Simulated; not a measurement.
# I(V) of Fe(100) / 3.5 Å vacuum / Fe(100), part 2 of 2

How does Fe(100) / 3.5 Å vacuum / Fe(100) conduct as the bias rises, and where does the voltage fall?

unnamed code; plane-wave DFT, PBE, PAW files, collinear spin; density and current solved under bias between two reservoirs (Landauer), atoms on ideal sites; PAW set soft_1.

So far: Starting point; Parallel moments.

## Step 2: Parallel moments (continued)

Open channels of the leads at 0 V, zone mean against energy, zero at the Fermi level:

```csv
energy (eV),channels left up,channels_left down,channels right up,channels_right down
-0.288,2.13,1.31,2.13,1.31
-0.252,2.22,1.14,2.22,1.14
-0.216,2.24,1.10,2.24,1.10
-0.180,2.15,1.06,2.15,1.06
-0.144,2.15,1.03,2.15,1.03
-0.108,2.13,0.981,2.13,0.981
-0.072,2.04,0.969,2.04,0.969
-0.036,2.03,0.883,2.03,0.883
0.000,1.92,0.870,1.92,0.870
0.036,1.86,0.870,1.86,0.870
0.072,1.82,0.833,1.82,0.833
0.108,1.55,0.821,1.55,0.821
0.144,1.47,0.821,1.47,0.821
0.180,1.31,0.883,1.31,0.883
0.216,1.23,0.907,1.23,0.907
0.252,1.16,0.883,1.16,0.883
0.288,1.10,0.895,1.10,0.895
```

The Hartree potential energy less that at 0 V, planar mean by z:

```csv
z (Å),0.2 V (eV),0.5 V (eV),1 V (eV)
0,7.0e-4,0.0028,0.0067
2,0.0382,0.0971,0.195
4,0.0751,0.190,0.380
6,0.100,0.252,0.504
8,0.100,0.250,0.501
10,0.0990,0.248,0.498
12,0.0973,0.244,0.490
14,0.0957,0.240,0.481
16,0.0921,0.231,0.465
18,0.0897,0.225,0.445
20,0.0898,0.222,0.434
22,0.0869,0.215,0.417
24,0.0843,0.208,0.394
26,0.0826,0.202,0.391
28,0.0696,0.178,0.354
30,0.0564,0.159,0.370
32,-0.0162,-0.0372,-0.0420
34,-0.0607,-0.158,-0.294
36,-0.0736,-0.193,-0.398
38,-0.0857,-0.219,-0.449
40,-0.0868,-0.221,-0.452
42,-0.0876,-0.223,-0.456
44,-0.0905,-0.228,-0.461
46,-0.0916,-0.230,-0.464
48,-0.0931,-0.234,-0.471
50,-0.0955,-0.239,-0.479
52,-0.0976,-0.244,-0.489
54,-0.0987,-0.247,-0.494
56,-0.0996,-0.249,-0.498
58,-0.0953,-0.238,-0.473
60,-0.0625,-0.155,-0.309
62,-0.0250,-0.0615,-0.122
```

The biased cycles converged, and the potential of a lead differs from one period to the next by at most 45 meV, within some hundredths of an eV as wanted.

By hand: at 1 V the transmission averages 0.261 per spin between −V/2 and V/2, so I ≈ G0 T V = 7.748×10⁻⁵ S × 0.261 × 1 V = 2.0e-5 A, against 2.0e-5 A from the program's sum.

## Step 3: Antiparallel moments

The upper electrode's moments are turned round and all else is kept, so that majority electrons of one side must enter minority states of the other.

n

input.yaml

```yaml
crystal:
  lattice:
    - [2.8665, 0.0, 0.0]
    - [0.0, 2.8665, 0.0]
    - [0.0, 0.0, 63.364]
  atoms:
    - { symbol: Fe, position: [0.0, 0.0, 0.1104728237], spin: 3.0 }
    - { symbol: Fe, position: [0.5, 0.5, 0.1330921343], spin: 3.0 }
    - { symbol: Fe, position: [0.0, 0.0, 0.155711445], spin: 3.0 }
    - { symbol: Fe, position: [0.5, 0.5, 0.1783307556], spin: 3.0 }
    - { symbol: Fe, position: [0.0, 0.0, 0.2009500663], spin: 3.0 }
    - { symbol: Fe, position: [0.5, 0.5, 0.2235693769], spin: 3.0 }
    - { symbol: Fe, position: [0.0, 0.0, 0.2461886876], spin: 3.0 }
    - { symbol: Fe, position: [0.5, 0.5, 0.2688079982], spin: 3.0 }
    - { symbol: Fe, position: [0.0, 0.0, 0.2914273089], spin: 3.0 }
    - { symbol: Fe, position: [0.5, 0.5, 0.3140466195], spin: 3.0 }
    - { symbol: Fe, position: [0.0, 0.0, 0.3366659302], spin: 3.0 }
    - { symbol: Fe, position: [0.5, 0.5, 0.3592852408], spin: 3.0 }
    - { symbol: Fe, position: [0.0, 0.0, 0.3819045515], spin: 3.0 }
    - { symbol: Fe, position: [0.5, 0.5, 0.4045238621], spin: 3.0 }
    - { symbol: Fe, position: [0.0, 0.0, 0.4271431728], spin: 3.0 }
    - { symbol: Fe, position: [0.5, 0.5, 0.4497624834], spin: 3.0 }
    - { symbol: Fe, position: [0.0, 0.0, 0.4723817941], spin: 3.0 }
    - { symbol: Fe, position: [0.0, 0.0, 0.5276182059], spin: -3.0 }
    - { symbol: Fe, position: [0.5, 0.5, 0.5502375166], spin: -3.0 }
    - { symbol: Fe, position: [0.0, 0.0, 0.5728568272], spin: -3.0 }
    - { symbol: Fe, position: [0.5, 0.5, 0.5954761379], spin: -3.0 }
    - { symbol: Fe, position: [0.0, 0.0, 0.6180954485], spin: -3.0 }
    - { symbol: Fe, position: [0.5, 0.5, 0.6407147592], spin: -3.0 }
    - { symbol: Fe, position: [0.0, 0.0, 0.6633340698], spin: -3.0 }
    - { symbol: Fe, position: [0.5, 0.5, 0.6859533805], spin: -3.0 }
    - { symbol: Fe, position: [0.0, 0.0, 0.7085726911], spin: -3.0 }
    - { symbol: Fe, position: [0.5, 0.5, 0.7311920018], spin: -3.0 }
    - { symbol: Fe, position: [0.0, 0.0, 0.7538113124], spin: -3.0 }
    - { symbol: Fe, position: [0.5, 0.5, 0.7764306231], spin: -3.0 }
    - { symbol: Fe, position: [0.0, 0.0, 0.7990499337], spin: -3.0 }
    - { symbol: Fe, position: [0.5, 0.5, 0.8216692444], spin: -3.0 }
    - { symbol: Fe, position: [0.0, 0.0, 0.844288555], spin: -3.0 }
    - { symbol: Fe, position: [0.5, 0.5, 0.8669078657], spin: -3.0 }
    - { symbol: Fe, position: [0.0, 0.0, 0.8895271763], spin: -3.0 }
magnetization:
  spin_polarized: true
kpoints:
  mp_grid: { grid: [7, 7, 1] }
hamiltonian:
  xc: pbe
  pseudopotentials: { kind: paw, paw: { folder: soft_1 } }
scf:
  occupations: { method: fermi_dirac, width: 0.1 }
  max_iter: 80
output:
  current_voltage:
    leads: [[7, 9], [24, 26]]
    bias: [0.2, 0.5, 1.0]
    kmesh: [18, 18]
    de: 0.036
    electrode_ends: [16, 17]
  write_potential: true
  write_density: true
  volumetric_format: npy
```

Command:

```console
$ dft run input.yaml --threads 4 --pin off --max-ram 15360MiB --backend cpu --events-out ev --progress --plain --runs-dir out
```

Numbers of over 12 decimals in the logs are rounded to 6 here.

Output:

```text
Engine: dft, aarch64-unknown-linux-gnu
Pseudopotentials: kind: paw
Pseudopotential: Fe, paw, valence charge 16, recommended cutoff 420 eV (normal), soft_1/Fe.paw
Functional definition: PBE
  parameter kappa = 0.804
  parameter beta = 0.066725
  exchange = pbe_x(kappa = kappa, mu = beta*pi^2/3)
  correlation = pbe_c(beta = beta)
Crystal: 34 atoms, lattice volume = 520.651 Å³
Basis set: ecut = 420 eV, 10167 PW (Γ)
Bands: 388, of which v1, the nominal top of the filled ones, is band 272 counted from 1 (271 counted from 0)
Symmetry: 8 space group operations
Space group: P4mm (ITA 99), of the structure as read, at distance tolerance 8.0e-5 Å
Magnetic group: BNS 123.341 (UNI 1001), of the structure as read, at distance tolerance 8.0e-5 Å
k-points: 10 of 49
Non-local potential: Fe, projectors of the file, l = 0: 3, l = 1: 2, l = 2: 3, l = 3: 1
PAW form: soft (Blöchl's): semilocal exchange-correlation on the pseudo side does not see the compensation charge
PAW one-centre angular grid: Fe, 590 points (default); XC on 64 Gauss nodes
Initial density: superposition of atomic densities (neutral atoms: chi_scale 0, normalization atom)
Starting moments: Σ|m| = 102 μB on 34 of 34 sites
Starting magnetic order: antiferromagnet; an inversion exchanges its spin sublattices: spin-degenerate at every k-point
Initial wavefunctions: pseudopotential atomic-orbital guess
Functional: x = pbe(κ = 0.804, μ = 0.219515), c = pbe(β = 0.066725)
SCF iter   1: F=—  HF=-152331.907181 eV  |F-HF|=—  |Δ(HF+E_count)|=         —  Δρ=7.01e-2 (↑7.01e-2 ↓7.01e-2)  dr2=1.29e2  dr2_m=1.35e1  M=0.000 μB ∫|m|=81.530 μB  β_m=0.30  ethr=3.10e-3  ⟨swp⟩=6.2  Hψ=31574  notcnv=0  defer=754
Mixer restart at iter 1: flushing history
preconditioner: auto → LDOS  [metal: Δε(μ)=0.006 eV  Ē_g=7.751 eV  σ=0.100 eV  W_gap=0.02  n_scr=186 (ndim 8)  ℏωp=26.8 eV  f_vac=0.192  D(μ)=28.33/eV (n_scr^D=278)]
spin=Collinear: LDOS preconditioning applied to the charge; magnetization (m = ρ↑ − ρ↓) channel mixes plain (no charge-response kernel on spin).
SCF iter   2: F=—  HF=-152313.146243 eV  |F-HF|=—  |Δ(HF+E_count)|=    1.88e1  Δρ=2.29e-2 (↑2.29e-2 ↓2.29e-2)  dr2=1.36e1  dr2_m=1.97e0  M=0.000 μB ∫|m|=86.518 μB  β_m=0.32  ethr=3.10e-3  ⟨swp⟩=3.3  Hψ=13676  notcnv=0  defer=1064
SCF iter   3: F=—  HF=-152322.439571 eV  |F-HF|=—  |Δ(HF+E_count)|=    9.29e0  Δρ=1.56e-2 (↑1.56e-2 ↓1.56e-2)  dr2=9.04e-1  dr2_m=1.06e0  M=-0.000 μB ∫|m|=84.943 μB  β_m=0.40  ethr=2.50e-3  ⟨swp⟩=2.7  Hψ=10188  notcnv=0  defer=1096
SCF iter   4: F=—  HF=-152328.961937 eV  |F-HF|=—  |Δ(HF+E_count)|=    6.52e0  Δρ=8.41e-3 (↑8.41e-3 ↓8.41e-3)  dr2=1.24e0  dr2_m=3.06e-1  M=0.000 μB ∫|m|=84.361 μB  β_m=0.70  ethr=1.66e-4  ⟨swp⟩=3.0  Hψ=15328  notcnv=0  defer=1102
SCF iter   5: F=—  HF=-152331.665089 eV  |F-HF|=—  |Δ(HF+E_count)|=    2.70e0  Δρ=4.94e-3 (↑4.92e-3 ↓4.94e-3)  dr2=4.68e-1  dr2_m=3.99e-2  M=-0.002 μB ∫|m|=84.840 μB  β_m=0.63  ethr=1.66e-4  ⟨swp⟩=2.4  Hψ=10970  notcnv=0  defer=1092
SCF iter   6: F=—  HF=-152331.960977 eV  |F-HF|=—  |Δ(HF+E_count)|=   2.96e-1  Δρ=2.55e-3 (↑2.55e-3 ↓2.55e-3)  dr2=1.77e-1  dr2_m=4.43e-3  M=0.001 μB ∫|m|=84.690 μB  β_m=0.59  ethr=8.60e-5  ⟨swp⟩=2.0  Hψ=12066  notcnv=0  defer=1092
SCF iter   7: F=—  HF=-152332.000111 eV  |F-HF|=—  |Δ(HF+E_count)|=   3.91e-2  Δρ=7.00e-4 (↑6.98e-4 ↓7.00e-4)  dr2=1.91e-2  dr2_m=8.27e-4  M=-0.000 μB ∫|m|=84.439 μB  β_m=0.56  ethr=3.26e-5  ⟨swp⟩=2.0  Hψ=11434  notcnv=0  defer=1088
SCF iter   8: F=—  HF=-152332.000723 eV  |F-HF|=—  |Δ(HF+E_count)|=   6.12e-4  Δρ=3.26e-4 (↑3.24e-4 ↓3.26e-4)  dr2=7.87e-4  dr2_m=2.75e-4  M=0.000 μB ∫|m|=84.397 μB  β_m=0.57  ethr=3.51e-6  ⟨swp⟩=2.0  Hψ=10507  notcnv=0  defer=1088
SCF iter   9: F=—  HF=-152332.000665 eV  |F-HF|=—  |Δ(HF+E_count)|=   5.77e-5  Δρ=1.65e-4 (↑1.64e-4 ↓1.65e-4)  dr2=2.65e-4  dr2_m=7.24e-5  M=-0.000 μB ∫|m|=84.411 μB  β_m=0.55  ethr=1.45e-7  ⟨swp⟩=3.0  Hψ=14928  notcnv=0  defer=1088
[...]
SCF iter  13: F=—  HF=-152332.000644 eV  |F-HF|=—  |Δ(HF+E_count)|=   1.40e-6  Δρ=7.07e-6 (↑6.98e-6 ↓7.07e-6)  dr2=8.27e-7  dr2_m=9.77e-8  M=-0.000 μB ∫|m|=84.408 μB  β_m=0.58  ethr=5.79e-10  ⟨swp⟩=3.0  Hψ=12601  notcnv=0  defer=1088
SCF iter  14: F=—  HF=-152332.000644 eV  |F-HF|=—  |Δ(HF+E_count)|=   3.04e-7  Δρ=3.46e-6 (↑3.40e-6 ↓3.46e-6)  dr2=1.10e-7  dr2_m=2.85e-8  M=0.000 μB ∫|m|=84.407 μB  β_m=0.54  ethr=1.52e-10  ⟨swp⟩=2.8  Hψ=14772  notcnv=0  defer=1088
SCF iter  15: F=—  HF=-152332.000644 eV  |F-HF|=—  |Δ(HF+E_count)|=   2.52e-8  Δρ=1.88e-6 (↑1.85e-6 ↓1.88e-6)  dr2=1.53e-7  dr2_m=4.53e-9  M=-0.000 μB ∫|m|=84.407 μB  β_m=0.53  ethr=2.02e-11  ⟨swp⟩=3.2  Hψ=16980  notcnv=0  defer=1088
SCF iter  16: F=—  HF=-152332.000644 eV  |F-HF|=—  |Δ(HF+E_count)|=   1.25e-8  Δρ=1.41e-6 (↑1.41e-6 ↓1.39e-6)  dr2=1.47e-7  dr2_m=2.68e-9  M=0.000 μB ∫|m|=84.407 μB  β_m=0.49  ethr=2.02e-11  ⟨swp⟩=3.0  Hψ=12438  notcnv=0  defer=1088
SCF iter  17: F=-152332.000644 eV  HF=-152332.000644 eV  |F-HF|=4.71e-9  |Δ(HF+E_count)|=   1.34e-8  Δρ=6.02e-7 (↑6.01e-7 ↓6.02e-7)  dr2=5.78e-9  dr2_m=6.32e-10  M=-0.000 μB ∫|m|=84.407 μB  ethr=1.84e-11  ⟨swp⟩=12.2  Hψ=40957  notcnv=0
SCF 1 converged in 17 iterations: F = -152332.000644 eV  dr2 = 5.78e-9
[...]
bias +0 V, iteration  1: dr2 2.36e-1 eV, mean Fermi level 12.7605 eV
bias +0 V, iteration  2: dr2 1.21e-1 eV, mean Fermi level 12.7626 eV
bias +0 V, iteration  3: dr2 1.96e-3 eV, mean Fermi level 12.7595 eV
bias +0 V, iteration  4: dr2 3.96e-4 eV, mean Fermi level 12.7632 eV
bias +0 V, iteration  5: dr2 7.76e-4 eV, mean Fermi level 12.7623 eV
bias +0 V, iteration  6: dr2 3.18e-4 eV, mean Fermi level 12.7631 eV
bias +0 V, iteration  7: dr2 1.58e-4 eV, mean Fermi level 12.7623 eV
bias +0 V, iteration  8: dr2 3.03e-5 eV, mean Fermi level 12.7633 eV
[...]
bias +0.5 V, iteration 11: dr2 2.69e-4 eV, mean Fermi level 12.7587 eV
bias +0.5 V, iteration 12: dr2 3.47e-4 eV, mean Fermi level 12.7588 eV
bias +0.5 V, iteration 13: dr2 2.76e-5 eV, mean Fermi level 12.7586 eV
bias +0.5 V, iteration 14: dr2 2.07e-5 eV, mean Fermi level 12.7589 eV
```

Wall time 43 min (4 threads of Arm Neoverse V2, shared host); peak memory 6.6 GiB.

The run was cut off at the time limit after its SCF loop had closed; no result of it is taken.

## Step 4: Results

| Property | Result |
| --- | --- |
| conductance at 0 V | 2.6e14 S/m² |
| current density at 0.2 V | 5.01e13 A/m² |
| current density at 0.5 V | 1.25e14 A/m² |
| current density at 1 V | 2.46e14 A/m² |
| voltage drop at 1 V | 0.875 V |

In words: The junction passes 2.5e14 A/m² at 1 V and has a conductance of 2.6e14 S/m² at 0 V. With 0.28 G0 per surface cell the junction lies between tunnelling and contact. 87.5 % of the bias falls between the cuts in the two leads at 1 V, the rest at the reservoirs. I/V changes by a factor of 0.98 from 0.2 to 1 V: the curve is close to ohmic. On every other k-point the current differs by up to 4.7 % (at 0.2 V), a sign, though no proof, that the mesh serves. One magnetic start was tried for each arrangement, and the two spins conduct in parallel without mixing.

[Logs are printed without paths, hosts, clocks, repeated set-up lines and the standing remarks that a program may print on its own settings, such as how far it seeks lower states.]

[Hosts, paths, dates, database ids (printed as entryN), source tags and the programs' standing remarks are cut or masked in the printed files.]
